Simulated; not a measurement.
# Scatterers in a linear Au-Cl chain

Wanted: T(E), conductance and thermopower of the chain with each of a few defects.

Method: DFT PBE, plane waves, PAW; relaxation of a chain's period, in the first sound run; inputs show where later runs differ.

Most raw output is cut from this account.

## (1) Set-up

The cell holds 2 atoms: 1 Au and 1 Cl. Cell: a = 7.500 Å, b = 7.500 Å, c = 4.617 Å, α = 90.0°, β = 90.0°, γ = 90.0°. Vacuum lies along a and b. The structure's axis is c.

## (2) Relaxation of atoms and period

Band widths follow the bond lengths, so the chain is relaxed first. The atoms and the third cell vector are free; the box across stays fixed as vacuum. Moments are seeded so that a magnetic state can form if it lies lower. A Fermi-Dirac smearing is set since the result may be a metal. The pressure printed is a third of the stress's trace over the whole box, vacuum included; only the stress along the axis is relaxed.

input.yaml

```yaml
crystal:
  lattice:
    - [7.5, 0.0, 0.0]
    - [0.0, 7.5, 0.0]
    - [0.0, 0.0, 4.6172]
  atoms:
    - { symbol: Au, position: [0.5, 0.5, 0.0], spin: 0.5 }
    - { symbol: Cl, position: [0.5, 0.5, 0.5] }
magnetization:
  spin_polarized: true
kpoints:
  mp_grid: { grid: [1, 1, 18] }
scf:
  occupations: { method: fermi_dirac, width: 0.05 }
hamiltonian:
  xc: pbe
relax:
  cell: { fix: [a, b, alpha, beta, gamma] }
  max_steps: 60
```

On the command line:

```sh
$ dft run input.yaml --threads 4 --pin off --max-ram 8192MiB --backend cpu --events-out ev --progress --plain --runs-dir out
```

Wall time 5.5 s (4 threads of Arm Neoverse V1, shared host); peak memory 0.52 GiB; 20 s of CPU time.

The steps of the relaxation:

```csv
step,energy less that of the first step (eV),largest force component (eV/Å),pressure (GPa),volume (Å³)
1,0.0000,0.0000,-0.10,259.72
2,-0.0008,0.0000,-0.04,259.09
3,-0.0009,0.0000,-0.01,258.64
4*,-0.0009,0.0000,-0.01,258.64
```

Relaxation steps marked * repeat the geometry before them on a plane-wave basis chosen anew for their cell, so energy and pressure can jump there.

The run keeps the 16 symmetry operations that it works with, so distortions that break them were not tested.

```
cell as run  before  after  change
      c (Å)   4.617  4.598  -0.4 %
```

The relaxed structure:

```cif
data_structure
_symmetry_space_group_name_H-M 'P 1'
_symmetry_Int_Tables_number 1
_cell_length_a 7.5000
_cell_length_b 7.5000
_cell_length_c 4.5981
_cell_angle_alpha 90.000
_cell_angle_beta 90.000
_cell_angle_gamma 90.000
_cell_volume 258.64
loop_
_atom_site_label
_atom_site_type_symbol
_atom_site_fract_x
_atom_site_fract_y
_atom_site_fract_z
_atom_site_occupancy
Au1 Au 0.50000 0.50000 0.00000 1
Cl2 Cl 0.50000 0.50000 0.50000 1
```

Numbers from this step:

* cell length along the wire: 4.598 Å

The cell's length comes to 4.598 Å with no moment.

## (3) The perfect wire

This step: DFT PBE, plane waves, PAW; channels and complex bands of a perfect chain.

At the relaxed period the Bloch states of the perfect chain are found at each energy: those that move forward count the open channels, and those that decay describe how a disturbance dies away inside the wire itself. An energy step of 0.035 eV is under the 0.039 eV that the program asks for its thermal average at 300 K.

input.yaml, the sections that differ from step 2:

```yaml
crystal:
  lattice:
    - [7.5, 0.0, 0.0]
    - [0.0, 7.5, 0.0]
    - [0.0, 0.0, 4.5981056454]
  atoms:
    - { symbol: Au, position: [0.5, 0.5, 0.0] }
    - { symbol: Cl, position: [0.5, 0.5, 0.5] }
output:
  transmission:
    e_range: [-2, 2]
    de: 0.035
    kmesh: [1, 1]
    reduced_basis: true
    leads: [[0, 0]]
# kpoints, scf, hamiltonian: as in step 2
# magnetization: removed
# relax: removed
```

Run time: 26 s. Hardware: 4 threads; peak memory 0.52 GiB.

This step gave:

```
channels at the energy nearest the Fermi level, one spin        : 0
conductance of the lead as this run defines it                  : 8.50e-11 G₀
slowest decay in the lead at the energy nearest the Fermi level : 0.1644 Å⁻¹
band gap                                                        : 1.254 eV
```

Open channels of the lead, one spin against energy, zero at the Fermi level:

```
energy (eV)  open channels of the lead, one spin
      -2.00                                    3
      -1.90                                    3
      -1.79                                    3
      -1.69                                    3
      -1.58                                    2
      -1.48                                    2
      -1.37                                    2
      -1.23                                    2
      -1.12                                    2
      -1.02                                    2
      -0.92                                    2
      -0.81                                    2
      -0.70                                    2
      -0.60                                    0
      -0.49                                    0
      -0.39                                    0
      -0.28                                    0
      -0.18                                    0
      -0.07                                    0
      -0.01                                    0
       0.07                                    0
       0.17                                    0
       0.28                                    0
       0.38                                    0
       0.48                                    0
       0.59                                    0
       0.69                                    1
       0.80                                    1
       0.91                                    1
       1.01                                    1
       1.11                                    1
       1.22                                    1
       1.36                                    1
       1.47                                    1
       1.57                                    1
       1.68                                    1
       1.78                                    1
       1.89                                    1
       1.99                                    1
```

The slowest values at each energy, most degenerate partners merged, listed up to 1.5 1/Å. Im kz of the slowest decaying states against energy, zero at the Fermi level:

```csv
energy (eV),decay 1 (Å⁻¹),decay 2 (Å⁻¹),decay 3 (Å⁻¹),decay 4 (Å⁻¹)
-2.000,0.787,0.864,0.868,1.47
-1.790,0.687,0.997,1.00,1.45
-1.615,0.0365,0.580,1.06,1.06
-1.405,0.434,0.444,1.12,1.12
-1.195,0.355,0.597,1.16,1.16
-0.985,0.302,0.691,1.19,1.19
-0.810,0.271,0.744,1.21,1.21
-0.600,0.0689,0.240,0.789,1.23
-0.390,0.164,0.214,0.822,1.24
-0.215,0.192,0.208,0.843,1.25
-0.005,0.164,0.248,0.864,1.26
0.205,0.133,0.278,0.879,1.23
0.415,0.0925,0.302,0.892,1.21
0.590,0.0308,0.319,0.900,1.19
0.800,0.336,0.908,1.16,1.25
1.010,0.349,0.914,1.13,1.23
1.185,0.358,0.918,1.11,1.21
1.395,0.367,0.921,1.08,1.19
1.605,0.373,0.923,1.05,1.17
1.815,0.377,0.924,1.02,1.15
```

By hand: a barrier of this wire, of length L, would pass T ∝ exp(−2κL) at this energy; with κ = 0.164 Å⁻¹ one decade takes ln 10 / (2κ) = 7.00 Å.

At the computed energy nearest the Fermi level there are 0 channels a spin, and the thermal average gives 8.5e-11 G₀; the gap is 1.25 eV.

## (4) Relaxation of the scattering region, 14 atoms, spin collinear, defect one Au replaced by Ta

This step: DFT PBE, plane waves, PAW; relaxation of a junction in a chain, ends held.

System of this step: linear Au-Cl chain, one Au replaced by Ta. The cell holds 14 atoms: 6 Au, 7 Cl and 1 Ta. Its edges and angles: a = 7.500 Å, b = 7.500 Å, c = 32.799 Å, α = 90.0°, β = 90.0°, γ = 90.0°. Regions: held atoms, 12 atoms (6 Au and 6 Cl); free atoms, 2 atoms (1 Ta and 1 Cl). Vacuum lies along a and b. The structure's axis is c.

2 atoms at the defect are free to relax, while 12 stay where the perfect chain has them, so that the ends still repeat as a lead.

input.yaml

```yaml
crystal:
  lattice:
    - [7.5, 0.0, 0.0]
    - [0.0, 7.5, 0.0]
    - [0.0, 0.0, 32.7987395177]
  atoms:
    - { symbol: Au, position: [0.5, 0.5, 0.0] }
    - { symbol: Cl, position: [0.5, 0.5, 0.070095768] }
    - { symbol: Au, position: [0.5, 0.5, 0.140191535] }
    - { symbol: Cl, position: [0.5, 0.5, 0.210287303] }
    - { symbol: Au, position: [0.5, 0.5, 0.28038307] }
    - { symbol: Cl, position: [0.5, 0.5, 0.350478838] }
    - { symbol: Ta, position: [0.5, 0.5, 0.429904232], spin: 2.0 }
    - { symbol: Cl, position: [0.5, 0.5, 0.509329627] }
    - { symbol: Au, position: [0.5, 0.5, 0.579425394] }
    - { symbol: Cl, position: [0.5, 0.5, 0.649521162] }
    - { symbol: Au, position: [0.5, 0.5, 0.71961693] }
    - { symbol: Cl, position: [0.5, 0.5, 0.789712697] }
    - { symbol: Au, position: [0.5, 0.5, 0.859808465] }
    - { symbol: Cl, position: [0.5, 0.5, 0.929904232] }
magnetization:
  spin_polarized: true
kpoints:
  mp_grid: { grid: [1, 1, 2] }
scf:
  occupations: { method: fermi_dirac, width: 0.05 }
hamiltonian:
  xc: pbe
relax:
  constraints: [{ sites: [0, 1, 2, 3, 4, 5, 8, 9, 10, 11, 12, 13] }]
  f_tol: 0.03
  max_steps: 40
```

The job ended after 96 s (4 threads; peak memory 3.4 GiB).

Step by step:

```
step  energy less that of the first step (eV)  largest force component (eV/Å)
   1                                   0.0000                          1.4478
   2                                  -0.1066                          0.8927
   3                                  -0.2039                          0.4621
   4                                  -0.2493                          0.3628
   5                                  -0.2423                          0.5430
   6                                  -0.2541                          0.0056
```

Relaxation step 5 was tried and not accepted.

The atoms that moved most (Å):

```csv
atom,dx,dy,dz,length
Cl8,0.000,0.000,-0.458,0.458
Ta7,0.000,0.000,-0.189,0.189
```

This step gave:

- energy at zero smearing: -96379.1132 eV
- total moment: 3.771 μB
- absolute moment: 3.915 μB

Site moment by atom:

```csv
atom,site moment (μB)
Au1,0.00
Cl2,0.00
Au3,0.01
Cl4,0.00
Au5,0.01
Cl6,-0.01
Ta7,1.41
Cl8,-0.02
Au9,0.04
Cl10,0.02
Au11,0.01
Cl12,0.00
Au13,0.00
Cl14,0.00
```

The largest force component on a free atom ends at 0.006 eV/Å, under the limit of 0.03. Ta ends nearest to Cl at 2.34 Å and Cl at 2.42 Å; its sphere holds +1.41 μB. 1 atom of the wire itself, hydrogen apart, moved by over 0.45 Å, up to 0.46 Å.

## (5) Transmission, 14 atoms, spin collinear, defect one Au replaced by Ta

This step: DFT PBE, plane waves, PAW; transmission of a junction in a chain.

The cell is now read as a scatterer between two semi-infinite leads, named by two sites one period apart. The scattering states in its self-consistent potential are matched to the leads' states at each energy. One point across is taken, as for a wire in vacuum.

input.yaml

```yaml
crystal:
  lattice:
    - [7.5, 0.0, 0.0]
    - [0.0, 7.5, 0.0]
    - [0.0, 0.0, 32.7987395177]
  atoms:
    - { symbol: Au, position: [0.5, 0.5, -1.0e-10] }
    - { symbol: Cl, position: [0.5, 0.5, 0.0700957679] }
    - { symbol: Au, position: [0.5, 0.5, 0.1401915349] }
    - { symbol: Cl, position: [0.5, 0.5, 0.2102873029] }
    - { symbol: Au, position: [0.5, 0.5, 0.2803830704] }
    - { symbol: Cl, position: [0.5, 0.5, 0.3504788379] }
    - { symbol: Ta, position: [0.5, 0.5, 0.4241331434], spin: 1.41 }
    - { symbol: Cl, position: [0.5, 0.5, 0.4953784545] }
    - { symbol: Au, position: [0.5, 0.5, 0.5794253944] }
    - { symbol: Cl, position: [0.5, 0.5, 0.6495211619] }
    - { symbol: Au, position: [0.5, 0.5, 0.7196169299] }
    - { symbol: Cl, position: [0.5, 0.5, 0.7897126969] }
    - { symbol: Au, position: [0.5, 0.5, 0.8598084649] }
    - { symbol: Cl, position: [0.5, 0.5, 0.9299042324] }
magnetization:
  spin_polarized: true
kpoints:
  mp_grid: { grid: [1, 1, 4] }
scf:
  occupations: { method: fermi_dirac, width: 0.05 }
hamiltonian:
  xc: pbe
output:
  transmission:
    e_range: [-2, 2]
    de: 0.035
    kmesh: [1, 1]
    reduced_basis: true
    leads: [[12, 0]]
  dos: { projected: true, e_range: [-4, 3] }
  write_potential: true
  write_density: true
  volumetric_format: npy
  elf: true
```

Run time: 5.3 min. Hardware: 4 threads; peak memory 4.4 GiB; 19 min of CPU time.

This step gave:

```
energy at zero smearing                                         : -96379.1134 eV
total moment                                                    : 3.801 μB
absolute moment                                                 : 3.945 μB
transmission at the energy nearest the Fermi level, spin up     : 0
transmission at the energy nearest the Fermi level, spin down   : 0
channels at the energy nearest the Fermi level, spin up         : 0
channels at the energy nearest the Fermi level, spin down       : 0
step of the lead's Hamiltonian                                  : 342.3 meV
slowest decay in the lead at the energy nearest the Fermi level : 0.137 Å⁻¹
conductance of the junction                                     : 2.34e-9 G₀
```

Transmission against energy, zero at the Fermi level:

```
energy (eV)  spin up  spin down
     -2.000  0.00806    0.00293
     -1.895  0.00710    0.00250
     -1.790  0.00605    0.00206
     -1.685  0.00492    0.00162
     -1.615  0.00416    0.00134
     -1.510  0.00309     9.6e-4
     -1.405  0.00220     6.4e-4
     -1.300  0.00152     4.1e-4
     -1.195  0.00104     2.6e-4
     -1.090   7.3e-4     1.6e-4
     -0.985   5.2e-4     1.0e-4
     -0.915   4.3e-4     7.8e-5
     -0.810   3.2e-4     5.2e-5
     -0.705        0          0
     -0.600        0          0
     -0.495        0          0
     -0.390        0          0
     -0.285        0          0
     -0.215        0          0
     -0.110        0          0
     -0.005        0          0
      0.100        0          0
      0.205        0          0
      0.310        0          0
      0.415        0          0
      0.485   0.0734      0.119
      0.590    0.118      0.157
      0.695    0.134      0.152
      0.800    0.143      0.145
      0.905    0.151      0.142
      1.010    0.159      0.140
      1.115    0.167      0.140
      1.185    0.173      0.141
      1.290    0.181      0.143
      1.395    0.189      0.145
      1.500    0.197      0.148
      1.605    0.205      0.151
      1.710    0.212      0.154
      1.815    0.218      0.156
      1.885    0.222      0.157
```

Open channels of the lead against energy, zero at the Fermi level:

```csv
energy (eV),spin up,spin down
-2.000,3,3
-1.790,2,3
-1.615,2,2
-1.405,2,2
-1.195,2,2
-0.985,2,2
-0.810,2,2
-0.600,0,0
-0.390,0,0
-0.215,0,0
-0.005,0,0
0.205,0,0
0.415,0,0
0.590,1,1
0.800,1,1
1.010,1,1
1.185,1,1
1.395,1,1
1.605,1,1
1.815,1,1
```

Projected DOS an atom over height of the atomic layer and energy from the Fermi level. Layers: Cl Au Cl Au Cl Ta Cl Au Cl Au Cl Au Cl Au (hydrogen named only where alone); broadened by a Gaussian of 0.15 eV, since few k-points sample the long cell.

Ten even steps from '0' (0.0 states/eV) to '9' (12.8 states/eV), each cell a mean:
```
00000200000000
00000200000000
00000000000000
00000000000000
00000200000000
00000301000000
00000100000000
00000100000000
00000300000000
00000100011110
00000000000000
10000000110001
00000000010200
01000101120302
01000002050703
03100005061508
07110009020104
05010003010000
01040001010000
00090000000000
01050001001001
11010001101210
```
Columns: height of the atomic layer (Å) from 2.30 to 32.8 (not evenly spaced); rows upwards: energy from the Fermi level (eV) from -3.98 to 1.47.

Spin density in the ca plane at fractional y = 0.500, with atoms of Au and Cl and Ta within 0.2 Å of it.

Ten even steps from '0' (-0.01 e/Å³) to '9' (0.45 e/Å³), each cell a mean:
```
00000000000000000000000000000000000000000000
00000000000000000000000000000000000000000000
00000000000000000000000000000000000000000000
00000000000000000000000000000000000000000000
00000000000000000000000000000000000000000000
00000000000000000000000012210000000000000000
00000000000000000000000134421000000000000000
00000000000000000000000159831000000000000000
00000000000000000000000257741000000001000000
00000000000000000000001355552100000001011000
00000000000000000000001255542000000001000000
00000000000000000000000259941000000000000000
00000000000000000000000146631000000000000000
00000000000000000000000123211000000000000000
00000000000000000000000011100000000000000000
00000000000000000000000000000000000000000000
00000000000000000000000000000000000000000000
00000000000000000000000000000000000000000000
00000000000000000000000000000000000000000000
00000000000000000000000000000000000000000000
```
Columns run along c (16.0 Å, from fractional 0.14 to 0.63 of the cell), rows up along a (7.5 Å). Atoms in or near the plane, at fractional coordinates: Cl at (0.21, 0.50), Au at (0.28, 0.50), Cl at (0.35, 0.50), Ta at (0.42, 0.50), Cl at (0.50, 0.50), Au at (0.58, 0.50).

Electrostatic potential energy in the ca plane at fractional y = 0.500, with atoms of Au and Cl and Ta within 0.2 Å of it. With pseudopotentials it is smooth inside the atoms' cores, unlike the true potential.

Ten even steps from '0' (-53 eV) to '9' (3 eV), each cell a mean:
```
99999999999999999999999999999999999999999999
99999999999999999999999999999999999999999999
99999999999999999999999999999999999999999999
99999999999999999999999999999999999999999999
99999999999999999999999999999999999999999999
99999999999999999999999999999999999999999999
89999999999988999999999887788999999999988999
46898767898644689866788754468887679998645789
01586202686100268510377520026751037986200378
00374000374000057200057400005730005884000157
00475100475000157300167400015740016885000167
23788535787422478743588632247874358997422588
78999988999877899988898876678998889999877899
99999999999999999999999988889999999999999999
99999999999999999999999999999999999999999999
99999999999999999999999999999999999999999999
99999999999999999999999999999999999999999999
99999999999999999999999999999999999999999999
99999999999999999999999999999999999999999999
99999999999999999999999999999999999999999999
```
Columns run along c (16.0 Å, from fractional 0.14 to 0.63 of the cell; values clipped at the 3rd and 97th percentile), rows up along a (7.5 Å). Atoms in or near the plane, at fractional coordinates: Cl at (0.21, 0.50), Au at (0.28, 0.50), Cl at (0.35, 0.50), Ta at (0.42, 0.50), Cl at (0.50, 0.50), Au at (0.58, 0.50).

ELF in the ca plane at fractional y = 0.500, with atoms of Au and Cl and Ta within 0.2 Å of it. It is the smooth field of the valence electrons, not physical close to the nuclei.

Ten even steps from '0' (0.00) to '9' (0.88), each cell a mean:
```
00000000000000000000000000000000000014541000
00000000000000000000000000000000000124442000
00000000000000000000000000000000000134442100
00000000000010000000000001100000000135553100
11000121000111100012100011110001111246654111
22101454201222210255410123220124532235653223
33214788511333311588731234321268874125652247
54226999732455423899962345532589996125762269
66338989842566525898972466642798897247674389
86348636853687535853783478743784487376156388
76338867843677525876883467642786797267366388
65337999832566424899972356542699996237873279
43225899622344322799851244431479985125652258
32112676311233211467521133321146652235653235
21101233100122100133200122210012321246664212
11000010000011000001000011100000000145653100
00000000000000000000000000000000000134543100
00000000000000000000000000000000000124442100
00000000000000000000000000000000000024542000
00000000000000000000000000000000000014541000
```
Columns run along c (16.0 Å, from fractional 0.00 to 0.49 of the cell), rows up along a (7.5 Å). Atoms in or near the plane, at fractional coordinates: Cl at (0.07, 0.50), Au at (0.14, 0.50), Cl at (0.21, 0.50), Au at (0.28, 0.50), Cl at (0.35, 0.50), Ta at (0.42, 0.50).

The conductance is 2.3e-9 G₀, with 0 spin-up and 0 spin-down channels open in the lead. The lead's Hamiltonian steps by 342.3 meV, which the program calls too much for a lead. The largest term of the program's error estimate is over 1000 %.

(Continued in part 2 of 2.)

[Logs are printed without paths, hosts, clocks, repeated set-up lines and the standing remarks that a program may print on its own settings, such as how far it seeks lower states.]

[Hosts, paths, dates, database ids (printed as entryN), source tags and the programs' standing remarks are cut or masked in the printed files.]
